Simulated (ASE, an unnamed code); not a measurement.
# InSb(111) slab, H on both faces, stepped (116 atoms): a short ab initio trajectory, part 2 of 2

Aim: follow InSb(111) slab, H on both faces, stepped (116 atoms) for a short time with forces from DFT, then look at structure and electrons in the last frame.

unnamed code; Kohn-Sham DFT, RPBE, PAW (set soft_2), plane waves.

The cell: 36 In, 40 Sb and 40 H. Caps of real hydrogen don't mimic the fractional bonds of a polar compound. The Brillouin zone is sampled at Γ only, in a cell whose shortest periodic width is 16 Å. Spin–orbit coupling is left out.

So far. Step 2 (Dynamics started at 300 K): Over the second half of 93 fs the temperature averages 351 K, rising from about 329 to 397 K (means over the first and last quarter of that half). The conserved energy stays within 0.22 meV/atom, peak to peak. From first frame to last H has the largest mean square displacement, 2.2 Å² at the end; the farthest move is 6.58 Å. The mean temperature of 351 K lies well off the 300 K of the input, so the thermostat hasn't yet brought the run to equilibrium.

## (3) Distances and neighbours late in the run

The g(r) is a mean over the second half; what follows it is taken at the last frame.

Mean of 15 frames; normalised to the volume that the atoms fill. g(r), total and by pair (bins of 0.2 Å):

```tsv
r (Å)	total	H-H	H-Sb	H-In	Sb-Sb	Sb-In	In-In
0.60	0.16	1.36	0.00	0.00	0.00	0.00	0.00
0.80	0.15	1.28	0.00	0.00	0.00	0.00	0.00
1.00	0.10	0.81	0.00	0.00	0.00	0.00	0.00
1.20	0.00	0.00	0.00	0.00	0.00	0.00	0.00
1.40	0.00	0.00	0.00	0.00	0.00	0.00	0.00
1.60	0.81	0.10	2.81	0.57	0.00	0.00	0.00
1.80	2.34	0.21	6.25	3.88	0.00	0.00	0.00
2.00	0.03	0.21	0.00	0.00	0.00	0.00	0.00
2.20	0.03	0.26	0.00	0.00	0.00	0.00	0.00
2.40	0.07	0.59	0.00	0.00	0.00	0.00	0.00
2.60	0.15	0.39	0.00	0.06	0.00	0.43	0.00
2.80	3.53	0.10	0.05	0.12	0.00	16.20	0.00
3.00	0.57	0.30	0.06	0.09	0.00	2.32	0.00
3.20	0.10	0.33	0.19	0.07	0.00	0.00	0.00
3.40	0.22	0.67	0.21	0.42	0.00	0.00	0.00
3.60	0.59	0.49	0.38	2.08	0.00	0.00	0.00
3.80	0.78	0.43	1.16	2.12	0.00	0.00	0.00
4.00	0.54	0.43	1.08	1.07	0.00	0.00	0.00
4.20	0.35	1.73	0.25	0.36	0.00	0.00	0.07
4.40	1.14	2.40	0.49	0.24	3.34	0.00	3.02
4.60	3.39	2.74	1.13	0.62	12.50	0.00	12.30
4.80	1.55	1.42	1.99	1.36	2.19	0.00	3.73
5.00	0.80	0.94	1.72	1.19	0.05	0.04	0.16
5.20	0.90	0.41	0.85	0.43	0.00	2.58	0.00
5.40	1.74	0.24	0.24	0.19	0.00	7.54	0.00
5.60	0.57	0.28	0.20	0.40	0.00	1.90	0.00
5.80	0.34	0.21	0.59	0.69	0.00	0.12	0.00
6.00	0.56	0.20	1.43	0.89	0.00	0.00	0.00
```

Bonds by pair of elements; cutoffs follow the first minimum of g(r), held within bounds set by covalent radii, and pairs that aren't listed don't count as bonded:

```tsv
pair A-B	cutoff (Å)	bonds	mean length (Å)	spread (Å)	shortest (Å)	B about A	A about B
H-Sb	2.17	26	1.72	0.049	1.62	0.65	0.65
H-In	2.21	12	1.78	0.032	1.72	0.3	0.333
Sb-In	3.43	132	2.84	0.07	2.69	3.3	3.67
```

How many atoms have how many bonded neighbours:

```tsv
element	mean	0	1	3	4
H	0.95	2	38	0	0
In	4	0	0	0	36
Sb	3.95	0	0	2	38
```

Bond angles, per cent of each kind in bins of 5°:

```tsv
angle (°)	Sb-In-Sb	In-Sb-In	H-Sb-In	H-In-Sb
80–85	0.0	0.0	2.8	0.0
85–90	0.0	0.0	0.0	0.0
90–95	0.0	0.0	2.8	0.0
95–100	1.7	1.9	11.1	0.0
100–105	14.4	12.5	15.3	2.8
105–110	48.9	40.0	26.4	25.0
110–115	32.2	33.8	22.2	30.6
115–120	2.8	10.6	8.3	22.2
120–125	0.0	1.2	8.3	19.4
125–130	0.0	0.0	2.8	0.0
```

Bond angles (no mean is given where the spread exceeds 20°):

```tsv
angle	count	mean (°)	spread (°)
Sb-In-Sb	180	108	3.7
In-Sb-In	160	110	4.3
H-Sb-In	72	108	8.8
H-In-Sb	36	114	5.2
H-Sb-H	2	87.5	3.1
```

Bond length by coordination (bonds to H left out):

```tsv
element	coordination	atoms	mean bond length (Å)
Sb	3	2	2.95
Sb	4	38	2.84
```

First main peaks of g(r), for some of the pairs, lie near 1.73 Å (H-Sb), 1.75 Å (H-In), 4.58 Å (Sb-Sb), 2.82 Å (Sb-In) and 4.59 Å (In-In). Counting bonds as in the table, 95 % of H atoms have 1, all In atoms have 4 and 95 % of Sb atoms have 4 bonded neighbours. The Sb-In-Sb angle averages 108° with a spread of 4°.

## (4) Single point at the last frame

The last frame is solved once more, with the analyses that the dynamics left out.

input.yaml reads:

```yaml
crystal:
  lattice:
    - [18.32538, 0.0, 0.0]
    - [-9.16269, 15.87024, 0.0]
    - [0.0, 0.0, 23.85647]
  atoms:
    - { symbol: In, position: [0.34101, 0.92163, 0.35638] }
    - { symbol: Sb, position: [0.25218, 0.99963, 0.32084] }
    - { symbol: In, position: [0.16501, 0.82904, 0.51545] }
    - { symbol: Sb, position: [0.33332, 0.91221, 0.47546] }
    - { symbol: In, position: [0.24545, 0.99061, 0.68751] }
    - { symbol: Sb, position: [0.15499, 0.82682, 0.63266] }
    - { symbol: In, position: [0.33559, 0.66907, 0.36022] }
    - { symbol: Sb, position: [0.25336, 0.75357, 0.31476] }
    - { symbol: In, position: [0.15904, 0.58621, 0.51435] }
    - { symbol: Sb, position: [0.33071, 0.66548, 0.48218] }
    - { symbol: In, position: [0.23414, 0.74595, 0.69005] }
    - { symbol: Sb, position: [0.16477, 0.58436, 0.63201] }
    - { symbol: In, position: [0.58641, 0.91826, 0.36302] }
    - { symbol: Sb, position: [0.507, 0.99826, 0.31484] }
    - { symbol: In, position: [0.42118, 0.83522, 0.51761] }
    - { symbol: Sb, position: [0.5881, 0.92455, 0.47959] }
    - { symbol: Sb, position: [0.41585, 0.83432, 0.64256] }
    - { symbol: In, position: [0.3336, 0.41624, 0.35461] }
    - { symbol: Sb, position: [0.25771, 0.50196, 0.3159] }
    - { symbol: In, position: [0.16979, 0.32768, 0.51308] }
    - { symbol: Sb, position: [0.33578, 0.42095, 0.47271] }
    - { symbol: In, position: [0.24207, 0.5001, 0.68574] }
    - { symbol: Sb, position: [0.17506, 0.33875, 0.63134] }
    - { symbol: In, position: [0.58193, 0.67129, 0.3559] }
    - { symbol: Sb, position: [0.50556, 0.75704, 0.32352] }
    - { symbol: In, position: [0.42097, 0.58666, 0.51794] }
    - { symbol: Sb, position: [0.58338, 0.66771, 0.47545] }
    - { symbol: Sb, position: [0.42024, 0.59252, 0.64778] }
    - { symbol: In, position: [0.82993, 0.91053, 0.36031] }
    - { symbol: Sb, position: [0.74885, 0.9961, 0.32051] }
    - { symbol: In, position: [0.66194, 0.8303, 0.53188] }
    - { symbol: Sb, position: [0.82726, 0.90895, 0.48115] }
    - { symbol: In, position: [0.33628, 0.16214, 0.36075] }
    - { symbol: Sb, position: [0.2452, 0.24741, 0.32554] }
    - { symbol: In, position: [0.16105, 0.07937, 0.52158] }
    - { symbol: Sb, position: [0.32853, 0.16072, 0.47959] }
    - { symbol: In, position: [0.24371, 0.23894, 0.67938] }
    - { symbol: Sb, position: [0.15481, 0.07191, 0.63774] }
    - { symbol: In, position: [0.58427, 0.42401, 0.35932] }
    - { symbol: Sb, position: [0.50277, 0.50837, 0.31873] }
    - { symbol: In, position: [0.41512, 0.33386, 0.51598] }
    - { symbol: Sb, position: [0.5837, 0.41574, 0.47522] }
    - { symbol: Sb, position: [0.41912, 0.32753, 0.63497] }
    - { symbol: In, position: [0.83182, 0.66685, 0.36108] }
    - { symbol: Sb, position: [0.74472, 0.74377, 0.31595] }
    - { symbol: In, position: [0.66744, 0.58138, 0.52114] }
    - { symbol: Sb, position: [0.8365, 0.67008, 0.47842] }
    - { symbol: In, position: [0.09093, 0.92544, 0.36697] }
    - { symbol: Sb, position: [0.00358, 0.00557, 0.32987] }
    - { symbol: In, position: [0.91951, 0.83462, 0.52395] }
    - { symbol: Sb, position: [0.08738, 0.91671, 0.4805] }
    - { symbol: In, position: [0.58281, 0.163, 0.35517] }
    - { symbol: Sb, position: [0.50316, 0.25425, 0.31712] }
    - { symbol: In, position: [0.41358, 0.07827, 0.51981] }
    - { symbol: Sb, position: [0.5803, 0.16656, 0.47364] }
    - { symbol: Sb, position: [0.42427, 0.0886, 0.6422] }
    - { symbol: In, position: [0.84419, 0.42382, 0.36162] }
    - { symbol: Sb, position: [0.75381, 0.50002, 0.31731] }
    - { symbol: In, position: [0.6706, 0.33323, 0.51776] }
    - { symbol: Sb, position: [0.84156, 0.42483, 0.47735] }
    - { symbol: In, position: [0.08644, 0.6717, 0.3575] }
    - { symbol: Sb, position: [0.00136, 0.75923, 0.32906] }
    - { symbol: In, position: [0.91335, 0.58528, 0.52948] }
    - { symbol: Sb, position: [0.07615, 0.66523, 0.47258] }
    - { symbol: In, position: [0.82599, 0.15907, 0.36144] }
    - { symbol: Sb, position: [0.75331, 0.2513, 0.32877] }
    - { symbol: In, position: [0.66918, 0.09116, 0.53033] }
    - { symbol: Sb, position: [0.83397, 0.16736, 0.47781] }
    - { symbol: In, position: [0.08726, 0.41251, 0.35521] }
    - { symbol: Sb, position: [0.01201, 0.50765, 0.31555] }
    - { symbol: In, position: [0.91287, 0.32965, 0.52532] }
    - { symbol: Sb, position: [0.08503, 0.41531, 0.47758] }
    - { symbol: In, position: [0.07755, 0.1724, 0.3681] }
    - { symbol: Sb, position: [0.98722, 0.24122, 0.32219] }
    - { symbol: In, position: [0.90591, 0.07551, 0.52995] }
    - { symbol: Sb, position: [0.07526, 0.15758, 0.48346] }
    - { symbol: H, position: [0.23395, 0.99183, 0.25076] }
    - { symbol: H, position: [0.22626, 0.97418, 0.76208] }
    [... 32 atom lines left out ...]
    - { symbol: H, position: [0.75183, 0.23822, 0.25994] }
    - { symbol: H, position: [0.68004, 0.09244, 0.60486] }
    - { symbol: H, position: [0.0081, 0.51558, 0.2432] }
    - { symbol: H, position: [0.91962, 0.34014, 0.59895] }
    - { symbol: H, position: [0.00127, 0.22733, 0.25008] }
    - { symbol: H, position: [0.91117, 0.09032, 0.6056] }
kpoints:
  mp_grid: { grid: [1, 1, 1] }
hamiltonian:
  xc: rpbe
scf:
  occupations: { method: fermi_dirac, width: 0.05 }
output:
  forces: true
  populations: true
  dos:
    method: { smearing: { sigma: 0.1 } }
    de: 0.1
    projected:
      site_lists:
        H: [H]
        In: [In]
        Sb: [Sb]
        slab: [0, 1, 2, 3, 4, 5, 6, 7, 8, 9, 10, 11, 12, 13, 14, 15, 16, 17, 18, 19, 20, 21, 22, 23, 24, 25, 26, 27, 28, 29, 30, 31, 32, 33, 34, 35, 36, 37, 38, 39, 40, 41, 42, 43, 44, 45, 46, 47, 48, 49, 50, 51, 52, 53, 54, 55, 56, 57, 58, 59, 60, 61, 62, 63, 64, 65, 66, 67, 68, 69, 70, 71, 72, 73, 74, 75]
        hydrogen: [76, 77, 78, 79, 80, 81, 82, 83, 84, 85, 86, 87, 88, 89, 90, 91, 92, 93, 94, 95, 96, 97, 98, 99, 100, 101, 102, 103, 104, 105, 106, 107, 108, 109, 110, 111, 112, 113, 114, 115]
  eigenvalues: true
  write_density: true
  write_potential: true
  volumetric_format: npy
  elf: true
```

Started as:

```console
> dft run input.yaml --threads 32 --pin off --max-ram 143360MiB --backend cuda --events-out ev --progress --plain --runs-dir out
```

Numbers of over 12 decimals in the logs are rounded to 6 here.

What it wrote:

```text
[...]
GPU FFT provider: cuFFT
GPU libraries: cuBLAS 13.8.1, cuFFT 12.4.0, cuSOLVER 12.3.2
[...]
Crystal: 116 atoms, lattice volume = 6938.134 Å³
Basis set: ecut = 420 eV, 135733 PW (Γ), exchange–correlation on 250×250×320 points (8 copies of the dense FFT grid, shifted against one another)
Bands: 670, of which v1, the nominal top of the filled ones, is band 554 counted from 1 (553 counted from 0)
Symmetry: 1 space group operations
[...]
k-points: 1
[...]
GPU buffer pool allocated for 2500000 grid points (all kernels)
[...]
SCF iter   1: F=—  HF=-462177.917489 eV  |F-HF|=—  |Δ(HF+E_count)|=         —  Δρ=2.48e-3  dr2=1.06e0  ethr=1.77e-3  ⟨swp⟩=7.0  Hψ=2877  notcnv=0  defer=28
[...]
SCF iter  11: F=-462177.723993 eV  HF=-462177.723993 eV  |F-HF|=1.91e-7  |Δ(HF+E_count)|=   6.42e-7  Δρ=7.69e-7  dr2=7.15e-8  ethr=9.03e-12  ⟨swp⟩=23.0  Hψ=6104  notcnv=0
SCF 1 converged in 11 iterations: F = -462177.723993 eV  dr2 = 7.15e-8
[...]
WARN: The output density's exchange-correlation potential varies sharply where the density is thin. Do not read a vacuum level from v_tot or v_xc, or from such a field of the output density. On a cell that repeats whose density bears no net charge and no dipole along the vacuum's axis use v_es (v_loc + v_h of the components); [...]
SCF converged after 11 iterations
Free energy (F): -462177.723993 eV
[...]
Internal energy: -462177.702046 eV  (E = F + TS)
E sigma→0 (E₀):  -462177.713020 eV
Entropy (-TS):   -0.021947 eV (-0.189 meV/atom)
Fermi energy:    0.838291 eV
[...]
--- Forces (eV/Å), atoms counted from 1 ---
[... 116 lines of forces left out ...]
  max |Σ_I F_I| component: 1.54e-5 eV/Å
--- Band table (eV) ---
[... left out ...]
--- Löwdin populations: 116 sites ---
  site symbol       q [e]
[... 116 lines, one an atom, left out ...]
  spilling = 0.002640 (of n_electrons = 1108.000000)
```

Run time: 4.8 s. Hardware: 1 × NVIDIA GB200 with 32 threads of Arm Neoverse V2, shared host; peak memory 2.6 GiB.

That memory is the host's; the program planned up to 13.7 GiB on the GPU.

The program notes that the exchange-correlation potential is rough where the density is thin.

Numbers from this run:

```
free energy                                      : -462177.7240 eV
free energy per atom                             : -3984.2907 eV/atom
SCF cycles                                       : 11
r.m.s. force component                           : 0.4658 eV/Å
longest force                                    : 3.803 eV/Å
Fermi energy                                     : 0.8383 eV
spacing of highest filled and lowest empty level : 0.3852 eV
levels partly filled by over 2 per cent          : 1
spilling of the projection                       : 0.00264
```

Neighbours are counted within 2.17 Å (H-Sb), 2.21 Å (H-In), 3.43 Å (Sb-In), the cutoffs taken from the dynamics.

Length of the force by element and coordination:

```tsv
element	coordination	atoms	mean length of the force (eV/Å)	spread	least	most
H	all	40	0.682	0.793	0.0585	3.80
H	0	2	3.80	9.0e-4	3.80	3.80
H	1	38	0.517	0.350	0.0585	1.52
In	all	36	0.435	0.146	0.170	0.754
Sb	all	40	0.679	0.377	0.204	1.92
Sb	3	2	0.740	0.0794	0.660	0.819
Sb	4	38	0.676	0.386	0.204	1.92
```

Löwdin charges by element and coordination (they lack the spilled electrons, 0.025 e an atom on average):

```tsv
element	coordination	atoms	mean charge (e)	spread	least	most
H	all	40	-0.0781	0.0381	-0.138	0.0299
H	0	2	0.0251	0.0048	0.0203	0.0299
H	1	38	-0.0835	0.0306	-0.138	-0.0418
In	all	36	0.0254	0.0739	-0.0462	0.157
Sb	all	40	0.128	0.108	-0.011	0.364
Sb	3	2	0.0416	0.0258	0.0158	0.0675
Sb	4	38	0.133	0.108	-0.011	0.364
```

By region:

```tsv
region	atoms	mean length of the force (eV/Å)
slab	76	0.564
hydrogen	40	0.682
```

States in the cell by windows of 1 eV, zero at the Fermi level; some projections on atomic orbitals stand beside the total:

```tsv
from (eV)	to (eV)	total	Sb p	In p	In s	H s	hydrogen	Sb s
-18	-16	0.0	0.0	0.0	0.0	0.0	0.0	0.0
-16	-15	250.1	0.8	0.1	0.0	0.1	0.1	1.0
-15	-14	109.9	0.2	0.0	0.0	0.2	0.2	0.2
-14	-12	0.0	0.0	0.0	0.0	0.0	0.0	0.0
-12	-11	6.2	0.1	0.5	1.1	0.7	0.7	3.7
-11	-10	40.6	0.8	5.6	3.9	4.6	4.6	24.9
-10	-9	32.5	0.6	6.2	2.6	1.4	1.4	20.9
-9	-8	0.7	0.0	0.1	0.0	0.1	0.1	0.5
-8	-7	0.0	0.0	0.0	0.0	0.0	0.0	0.0
-7	-6	41.1	15.6	1.3	18.0	5.0	5.0	0.8
-6	-5	32.0	10.0	1.9	9.8	8.0	8.0	1.9
-5	-4	33.5	14.7	4.4	2.4	9.5	9.5	1.9
-4	-3	42.7	21.0	11.8	2.0	5.7	5.7	1.6
-3	-2	75.6	42.8	23.4	0.8	6.6	6.6	1.0
-2	-1	35.1	24.3	8.9	0.3	0.9	0.9	0.3
-1	0	7.9	5.0	1.2	0.9	0.2	0.2	0.6
0	1	24.4	5.5	5.8	6.5	1.9	1.9	3.6
1	2	64.8	17.7	19.2	9.9	6.5	6.5	6.3
2	3	56.8	15.6	17.2	3.9	7.7	7.7	2.6
```

The stored curve holds about 708 of the 1108 electrons; the rest, give or take the few that broadening carries across the Fermi level, lie in deeper levels below its range.

Not all projections were asked for or kept, so they needn't add up to the total.

The levels nearest the highest filled one (over half full), pooled over k-points and spins:

```tsv
level less the highest filled one (eV)	occupation
-1.10	2
-0.984	2
-0.756	2
-0.615	2
-0.597	2
0	1.96
0.385	0.04
0.537	0.002
0.542	0.002
0.611	0
0.738	0
0.813	0
```

Planar average of the electrostatic potential energy along the normal, with the Fermi level as zero, after a running mean with a triangular window 4 Å wide at its base:

```tsv
height (Å)	potential energy (eV)
0.0	3.70
0.7	3.65
1.3	3.60
2.1	3.55
2.7	3.51
3.4	3.44
4.0	3.32
4.8	2.97
5.4	2.31
6.1	0.64
6.7	-1.46
7.5	-4.19
8.2	-5.30
8.8	-4.43
9.5	-2.43
10.1	-1.75
10.9	-2.88
11.5	-4.27
12.2	-4.57
12.8	-3.24
13.6	-0.96
14.2	0.14
14.9	0.38
15.5	0.34
16.3	0.90
17.0	2.03
17.6	2.89
18.3	3.56
18.9	3.79
19.7	3.88
20.3	3.90
21.0	3.88
21.6	3.85
22.4	3.80
23.0	3.76
23.7	3.71
```

Mean Löwdin charges: H -0.08, In +0.03, Sb +0.13 e. Charges this small depend on the projection, at times even in sign. The potential slopes across the vacuum by 0.07 eV/Å: the slab bears a dipole, and with periodic images along the normal there is no flat vacuum level to read.

A closer look about H98, which bears the longest force: 5 atoms, nearest first, numbered in the order of the input, with positions taken from that point.

```tsv
atom	x	y	z	distance (Å)	bonds	Löwdin charge (e)	Fx	Fy	Fz (eV/Å)
H98	0.00	0.00	0.00	0.00	0	0.02	-1.10	0.68	-3.58
H106	-0.27	0.17	-0.88	0.94	0	0.03	1.10	-0.68	3.58
H108	-1.25	-1.12	-5.84	6.07	1	-0.12	-0.10	-0.05	-0.16
H82	3.97	1.90	-4.27	6.13	1	-0.04	0.51	0.30	-0.16
H110	0.96	2.81	-5.59	6.33	1	-0.12	-0.01	0.05	0.03
```

The column of bonds counts only the pairs H-Sb within 2.17 Å, H-In within 2.21 Å, Sb-In within 3.43 Å; other neighbours, such as metal atoms beside each other in a compound, aren't counted, and periodic images can show an atom twice.

## (5) Results

| Item | Value |
| --- | --- |
| mean temperature, second half | 351 K |
| temperature swing, second half | 36.37 K |
| slope of the conserved energy against time, by least squares | -0.271 meV/atom/ps |
| free energy per atom | -3984.2907 eV/atom |
| r.m.s. force component | 0.4658 eV/Å |
| spacing of highest filled and lowest empty level | 0.3852 eV |
| wall time of the 2 DFT runs | 3.4 min |

In words: Over the second half of 93 fs the temperature averages 351 K, rising from about 329 to 397 K (means over the first and last quarter of that half). The conserved energy stays within 0.22 meV/atom, peak to peak. The mean temperature of 351 K lies well off the 300 K of the input, so the thermostat hasn't yet brought the run to equilibrium. The count of bonds goes from 172 in the first frame to 170 in the last, by one set of cutoffs: 2 pairs passed out of them and 0 came within. The run spans 0.09 ps, too short for its means to be equilibrium values. Counting bonds as in the table, 95 % of H atoms have 1, all In atoms have 4 and 95 % of Sb atoms have 4 bonded neighbours. The highest filled and lowest empty levels differ by 0.385 eV at Γ alone; the mesh holds the band edges only if they fold onto it, so the gap at this level can be narrower or closed, and states at the surface or the caps may set it. 1 level is partly filled, by over 2 %, under the smearing.

Caveats: The slab bears a dipole and has periodic images along its normal, so a spurious field crosses the vacuum.

[Logs are printed without paths, hosts, clocks, repeated set-up lines and the standing remarks that a program may print on its own settings, such as how far it seeks lower states.]

[Hosts, paths, dates, database ids (printed as entryN), source tags and the programs' standing remarks are cut or masked in the printed files.]
